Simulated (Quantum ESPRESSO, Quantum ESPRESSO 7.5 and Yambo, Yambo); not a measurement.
## Ti2CO2 (MXene monolayer): one start, several treatments of the self-energy

How much does the gap of Ti2CO2 (MXene monolayer) depend on the approximation to the self-energy?

Program: Quantum ESPRESSO 7.5 and Yambo 5.3.0. Level of theory: PBE and many-body steps on it, plane waves. Results are calculated unless marked as measured.

## Step 1: Set-up

The cell holds 5 atoms: 1 C, 2 Ti and 2 O. Cell: a = 3.029 Å, b = 3.029 Å, c = 18.000 Å, α = 90.0°, β = 90.0°, γ = 120.0°. Vacuum lies along c.

The structure was relaxed with PBE. The runs that relaxed it are not among those shown.

## Step 2: Empty states on the mesh, 9×9×1 mesh, 210 bands

This step: Quantum ESPRESSO 7.5; DFT, PBE, plane waves, norm-conserving pseudopotentials.

The sums over transitions need many empty states on a uniform mesh; this step solves for them.

File pw.in:

```
&control
  calculation = 'nscf'
  prefix = 'x'
  outdir = 'o'
  pseudo_dir = 'pseudo'
/
&system
  ibrav = 0
  nat = 5
  ntyp = 3
  ecutwfc = 76.0
  nbnd = 210
  force_symmorphic = .true.
/
&electrons
  conv_thr = 1e-9
  electron_maxstep = 80
  diago_full_acc = .true.
  diago_thr_init = 5e-6
/
ATOMIC_SPECIES
  C 12.011 C.upf
  Ti 47.867 Ti.upf
  O 15.999 O.upf
CELL_PARAMETERS angstrom
  3.0291319130 -0.0000000002 0.0000000000
  -1.5145659563 2.6233051882 0.0000000000
  0.0000000000 0.0000000000 18.0000000000
ATOMIC_POSITIONS crystal
  C 0.0000000000 0.0000000000 0.5000000000
  Ti 0.3333333333 0.6666666667 0.5725987527
  Ti 0.6666666667 0.3333333333 0.4274012473
  O 0.6666666667 0.3333333333 0.6228029936
  O 0.3333333333 0.6666666667 0.3771970064
K_POINTS automatic
  9 9 1 0 0 0
```

Started as:

```
$ OMP_NUM_THREADS=1 mpirun -n 8 pw.x -nk 4 -in pw.in > pw.out
```

The program printed:

```text
Program PWSCF v.7.5 starts

     This program is part of the open-source Quantum ESPRESSO suite
     for quantum simulation of materials; please cite
         "P. Giannozzi et al., J. Phys.:Condens. Matter 21 395502 (2009);
         "P. Giannozzi et al., J. Phys.:Condens. Matter 29 465901 (2017);
         "P. Giannozzi et al., J. Chem. Phys. 152 154105 (2020);
     in publications or presentations arising from this work. More details at

     Atomic positions and unit cell read from directory:
     o/x.save/

     Message from routine setup:
[...]
k = 0.0000 0.2566 0.0000 ( 10770 PWs)   bands (ev):

[...]
29.1540  29.8935  30.0464  30.2684  30.2743  31.5084  32.0281  32.3063
     [... 15 further rows ...]
    68.3278  68.4010  68.6531  68.6531  68.8728  69.2332  69.7139  69.8569
    70.0349  70.2970

          k = 0.0000 0.3849 0.0000 ( 10776 PWs)   bands (ev):

     [... further k-points ...]

     highest occupied, lowest unoccupied level (ev):     0.7887    1.1487

     XML data file, pseudopotentials, collected wavefunctions

=------------------------------------------------------------------------------=
   JOB DONE.
=------------------------------------------------------------------------------=
```

Wall time 23 s (8 MPI ranks of Intel Xeon at 2.60GHz (Ice Lake), shared host); peak memory 1.3 GiB.

Numbers from this step:

```yaml
gap: 0.3600 eV
k_of_the_valence_top: 0, 0, 0
k_of_the_conduction_bottom: 0, 0.4444, 0
least_direct_gap: 0.6499 eV
k_points_computed: 12
lowest_point_of_the_top_converged_band_above_the_valence_top: 64.9001 eV
```

On this mesh the gap is 0.360 eV.

The density comes from a self-consistent run that is not shown.

## Step 3: Conversion and set-up

This step: Yambo 5.3.0; conversion and set-up on PBE, plane waves, norm-conserving pseudopotentials.

The states are converted to the many-body program's format and the q mesh is built.

Started as:

```
$ (cd o/x.save; p2y > p2y.log; mv SAVE ../..); yambo > setup.log
```

The program printed:

```text
 Yambo, version 5.3.0

 [02] CORE Variables Setup
 =========================

  [02.01] Unit cells
  ==================

  Cell kind             :  HCP
  Atoms in the cell     :  C  Ti  O
  number of C  atoms    :  1
  number of Ti atoms    :  2
  number of O  atoms    :  2

  List of atomic masses
  Mass of C     :  12.01100
  Mass of Ti    :  47.86700
  Mass of O     :  15.99900

  List of atomic coordinates    : [cc]
  C1       :   0.00000   0.00000  17.00754  order 1
  Ti1       : -0.34248E-10   3.3049       19.477      order 2
[...]
K/Q-points units:
 rlu = crystal or reduced units; cc = cartesian coordinates; iku = interal k-units

 Q [ 1]         [rlu]:  0.000000  0.000000  0.000000
 Q [ 2]         [rlu]: -0.30039E-17  0.11111       0.0000
 Q [ 3]         [rlu]: -0.60078E-17  0.22222       0.0000
[...]
Q [ 8]         [rlu]:  0.111111  0.333333  0.000000
 Q [ 9]         [rlu]:  0.111111  0.444444  0.000000
 Q [10]         [rlu]:  0.222222  0.222222  0.000000
 Q [11]         [rlu]:  0.222222  0.333333  0.000000
 Q [12]         [rlu]:  0.333333  0.333333  0.000000

  [03.01] X indexes
  =================

   [03.01.01] Sigma indexes
   ========================

 [06] Game Over & Game summary
```

Hardware: 1 MPI rank.

## Step 4: G0W0, Godby-Needs plasmon pole

Now the one-shot GW correction: screening in the RPA, then the self-energy of the levels asked for.

This step: G0W0 on PBE, plane waves, norm-conserving pseudopotentials.

File gw2.in:

```
HF_and_locXC
gw0
dyson
ppa
em1d
rim_cut
rim_w
RandQpts= 3000000
RandGvec= 100 RL
CUTGeo= "slab z"
RandGvecW= 9 RL
EXXRLvcs= 76 Ry
VXCRLvcs= 304 Ry
Chimod= "HARTREE"
% BndsRnXp
 1 | 108 |
%
NGsBlkXp= 8 Ry
% LongDrXp
 1 | 1 | 0 |
%
% GbndRnge
 1 | 108 |
%
DysSolver= "n"
ExtendOut
PPAPntXp= 27.21138 eV
% QPkrange
 1 | 1 | 19 | 22 |
 5 | 5 | 19 | 22 |
%
```

Started as:

```
$ OMP_NUM_THREADS=1 mpirun -n 8 yambo -F gw2.in -J gw2 -C gw2 > gw2.log
```

The program printed:

```text
 Yambo, version 5.3.0

 [02] CORE Variables Setup
 =========================

  [... cell, symmetries and grids as in the set-up ...]

  [02.05] Energies & Occupations
  ==============================

  [X] === General ===
  [X] Electronic Temperature                        :  0.000000  0.000000 [eV K]
  [X] Bosonic    Temperature                        :  0.000000  0.000000 [eV K]
  [X] Finite Temperature mode                       : no
  [X] El. density                                   :  0.27965E+24 [cm-3]
  [X] Fermi Level                                   :  0.788688 [eV]

  [X] === Gaps and Widths ===
  [X] Conduction Band Min                           :  0.359985 [eV]
  [X] Valence Band Max                              :  0.000000 [eV]
  [X] Filled Bands                                  :  20
  [X] Empty Bands                                   :   21  210
  [X] Direct Gap                                    :  0.649931 [eV]
  [X] Direct Gap localized at k                     :  1
  [X] Indirect Gap                                  :  0.359985 [eV]
  [X] Indirect Gap between kpts                     :   1   5
  [X] Last valence band width                       :  2.814646 [eV]
  [X] 1st conduction band width                     :  0.789666 [eV]

 [03] Transferred momenta grid and indexing
 ==========================================

 IBZ Q-points                                      :  12
 BZ  Q-points                                      :   81

 K/Q-points units:
 rlu = crystal or reduced units; cc = cartesian coordinates; iku = interal k-units

 Q [ 1]         [rlu]:  0.000000  0.000000  0.000000
 Q [ 2]         [rlu]: -0.30039E-17  0.11111       0.0000
 Q [ 3]         [rlu]: -0.60078E-17  0.22222       0.0000
 Q [ 4]         [rlu]: -0.90117E-17  0.33333       0.0000
 Q [ 5]         [rlu]: -0.12016E-16  0.44444       0.0000
 Q [ 6]         [rlu]:  0.111111  0.111111  0.000000
 Q [ 7]         [rlu]:  0.111111  0.222222  0.000000
 Q [ 8]         [rlu]:  0.111111  0.333333  0.000000
 Q [ 9]         [rlu]:  0.111111  0.444444  0.000000
 Q [10]         [rlu]:  0.222222  0.222222  0.000000
 Q [11]         [rlu]:  0.222222  0.333333  0.000000
 Q [12]         [rlu]:  0.333333  0.333333  0.000000

 [04] Coloumb potential Random Integration (RIM)
 ===============================================

 Performing RIM of v_slab

  [04.01] RIM initialization
  ==========================

  * Diagonal components only detected *

  8 x (sBL volume)        :  0.025381 [a.u.]
  sBZ random points       :  3000000
  Points outside the sBZ  :  24000829
  RL volume               :  0.256982 [a.u.]
  Integrated volume       :  0.256974 [a.u.]

  [04.02] RIM integrals
  =====================

  Gamma point sphere radius             :  0.033067 [a.u.]
  Points outside the sphere             :  2398884
  [Int_sBZ(q=0) 1/q^2]*(Vol_sBZ)^(-1/3) =:  7.501542
                                 should be <:  7.795600

  Summary of Coulomb integrals for non-metallic bands |Q|[au] RIM/Bare

  Q [1] 0.100000E-4 0.962279 * Q [2] 0.140828 1.003926
  Q [6] 0.243922 1.026489 * Q [3] 0.281656 1.024712
  Q [7] 0.372596 1.018044 * Q [4] 0.422485 1.014796
  Q [10] 0.487843 1.011456 * Q [8] 0.507763 1.010639
  Q [5] 0.563313 1.008724 * Q [11] 0.613856 1.007362
  Q [9] 0.645356 1.006671 * Q [12] 0.731765 1.005179
  Non-periodic chartesian directions : none
  Optical renormalization            :  34.01507 [au]
  Polarizability dimension           : length

 [05] Coloumb potential CutOffslab
 =================================

 Cut directionsZ
 Slab Cutoff:Z
 Symmetry test passed : yes

 [06] Dipoles
 ============

  [06.01] Setup: observables and procedures
  =========================================

  [WARNING] [x,Vnl] slows the Dipoles computation. To neglect it rename the ns.kb_pp file

 [07] Dynamic Dielectric Matrix (PPA)
 ====================================

 [SLK-Inversion]  Pools        :  2
 [SLK-Inversion]  BLACS grid   :  2  2

[...]
BZ energy Double Grid                            : no
  BZ energy DbGd points                            : 0
  BZ Q point size factor                           : -1.000000
  X Optical Averaged directions                    : none

 [08] Local Exchange-Correlation + Non-Local Fock
 ================================================

 [VXC] Plane waves :   86337
 [EXS] Plane waves :  10745

 QP @ state[ 1 ] K range:  1  1
 QP @ state[ 1 ] b range:  19  22
 QP @ state[ 2 ] K range:   5   5
 QP @ state[ 2 ] b range:  19  22

 [xc] Functional : Perdew, Burke & Ernzerhof(X)+Perdew, Burke & Ernzerhof(C)
 [xc] LIBXC used to calculate xc functional
  PP Number of Atomic Species                      :  3
  NLCC RL compoments                               :   86337
  PP Number of Atomic Species                      :  3
  NLCC RL compoments                               :   86337

 [xc] E_xc :  -23.30787 [Ha]
      E_xc :  -46.61575 [Ry]

  Local XC kind (lXC) : Perdew, Burke & Ernzerhof(X)+Perdew, Burke & Ernzerhof(C)
  Non-Local XC kind (nlXC) : Hartree-Fock

  Corrections @ K [1] :  [eV]
 <19|nlXC|19> = -18.33293 -0.18134E-17 <19|lXC|19> = -17.47695  0.000000
 <20|nlXC|20> = -18.33293  0.68642E-17 <20|lXC|20> = -17.47695  0.000000
 <21|nlXC|21> = -12.84334  0.26556E-17 <21|lXC|21> = -19.73059  0.000000
 <22|nlXC|22> = -12.84335 -0.27209E-17 <22|lXC|22> = -19.73059 -0.75527E-15

  Corrections @ K [5] :  [eV]
 <19|nlXC|19> = -19.71476  0.57288E-17 <19|lXC|19> = -16.93798 -0.47204E-16
 <20|nlXC|20> = -18.40304  0.15666E-16 <20|lXC|20> = -16.60656 -0.43332E-16
 <21|nlXC|21> = -13.15493  0.44596E-18 <21|lXC|21> = -18.77189  0.000000
 <22|nlXC|22> = -12.24535  0.56936E-18 <22|lXC|22> = -20.26081  0.000000

 [09] Dyson equation: Newton solver
 ==================================

  [09.01] RIM-W interpolation
  ===========================

  [WARNING] RIM-W works only for 2D semiconductors with slab cutoff
  Found compatible q grid: 2D
  q_min[ 1 ]:  0.11111      0.31452E-11   0.0000     [rlu]
   0.111111  0.055556  0.000000 [iku]
  q_min[ 2 ]:  0.26210E-11  0.11111       0.0000     [rlu]
   0.11092E-10  0.11111       0.0000     [iku]
  G-vectors :   9
  G-vectors loaded:   63
  Number of interpolated frequencies:  2

  Evaluating coefficients q = 0
  Evaluating coefficients q = 0

  [09.02] RIM-W integrals
  =======================

  8 x (sBL volume)        :  0.025381 [a.u.]
  sBZ random points       :  3000000
  Points outside the sBZ  :  24000829
  RL volume               :  0.256982 [a.u.]
  Integrated volume       :  0.256974 [a.u.]

  [09.03] RIM integrals
  =====================

  Comparison between head Wc = W - v averages: < Wc > [au] RIM-W/RIM

   < -Wc [Q = 1] > 0.372476E-1 0.112318E-3 * < -Wc [Q = 2] > 0.004755 0.004617
   < -Wc [Q = 3] > 0.901262E-3 0.884568E-3 * < -Wc [Q = 4] > 0.321095E-3 0.318129E-3
   < -Wc [Q = 5] > 0.151886E-3 0.151087E-3 * < -Wc [Q = 6] > 0.001295 0.001265
   < -Wc [Q = 7] > 0.443738E-3 0.438891E-3 * < -Wc [Q = 8] > 0.199591E-3 0.198421E-3
   < -Wc [Q = 9] > 0.105573E-3 0.105180E-3 * < -Wc [Q = 10] > 0.221732E-3 0.220375E-3
   < -Wc [Q = 11] > 0.120785E-3 0.120318E-3 * < -Wc [Q = 12] > 0.744763E-4 0.742576E-4

  Comparison between head Wc = W - v averages: < Wc > [au] RIM-W/RIM

   < -Wc [G = 1,G`=0] > 0.372476E-1 0.112318E-3 * < -Wc [G = 2,G`=0] >-0.001766 0.000000
   < -Wc [G = 3,G`=0] >-0.001766 0.000000 * < -Wc [G = 4,G`=0] > 0.214543E-4  0.00000
   < -Wc [G = 5,G`=0] > 0.214589E-4  0.00000 * < -Wc [G = 6,G`=0] > 0.114869E-3  0.00000
   < -Wc [G = 7,G`=0] > 0.114865E-3  0.00000 * < -Wc [G = 8,G`=0] >-0.229472E-4  0.00000
   < -Wc [G = 9,G`=0] >-0.229478E-4  0.00000

 [10] G0W0 (W PPA)
 =================

 [  GW  ] Bands range     :    1  108
 [GW/PPA] G damping       :  0.100000 [eV]

 QP @ state[ 1 ] K range:  1  1
 QP @ state[ 1 ] b range:  19  22
 QP @ state[ 2 ] K range:   5   5
 QP @ state[ 2 ] b range:  19  22

  Sc/G bands                                       :    1  108
  Sc/G damping                                     :  0.100000 ev
  Sc bands terminator                              : no
  Sx RL components                                 :  10745

  QP @ state[ 1 ] K range                          :  1  1
  QP @ state[ 1 ] b range                          :  19  22
  QP @ state[ 2 ] K range                          :   5   5
  QP @ state[ 2 ] b range                          :  19  22
  GF energies kind                                 : Perdew, Burke & Ernzerhof(X)+Perdew, Burke & Ernzerhof(C)
  GF WF`s kind                                     : Perdew, Burke & Ernzerhof(X)+Perdew, Burke & Ernzerhof(C)
  Xs energies kind                                 : Perdew, Burke & Ernzerhof(X)+Perdew, Burke & Ernzerhof(C)
  Xs WF`s kind                                     : Perdew, Burke & Ernzerhof(X)+Perdew, Burke & Ernzerhof(C)

 [14] Game Over & Game summary
```

Numbers from this step:

* G0W0 gap on the points computed: 1.110 eV
* starting gap on the mesh: 0.3600 eV
* k of the valence top: 0, 0, 0
* k of the conduction bottom: 0, 0.4444, 0
* least direct G0W0 gap on the computed points: 1.592 eV
* Z at the valence top: 0.7093
* Z at the conduction bottom: 0.6987

The gap on the mesh goes from 0.36 eV to 1.11 eV, a correction of +0.75 eV.

[end of part 1 of 2]

[Paths, hosts, dates, memory and timing lines, banners, echoed tables and standing remarks are left out of the program output.]

[Logs are printed without paths, hosts, clocks, repeated set-up lines and the standing remarks that a program may print on its own settings, such as how far it seeks lower states.]

[Runs of the session that timed out or met a known fault of the program may be left out.]

[Hosts, paths, dates, database ids (printed as entryN), source tags and the programs' standing remarks are cut or masked in the printed files.]
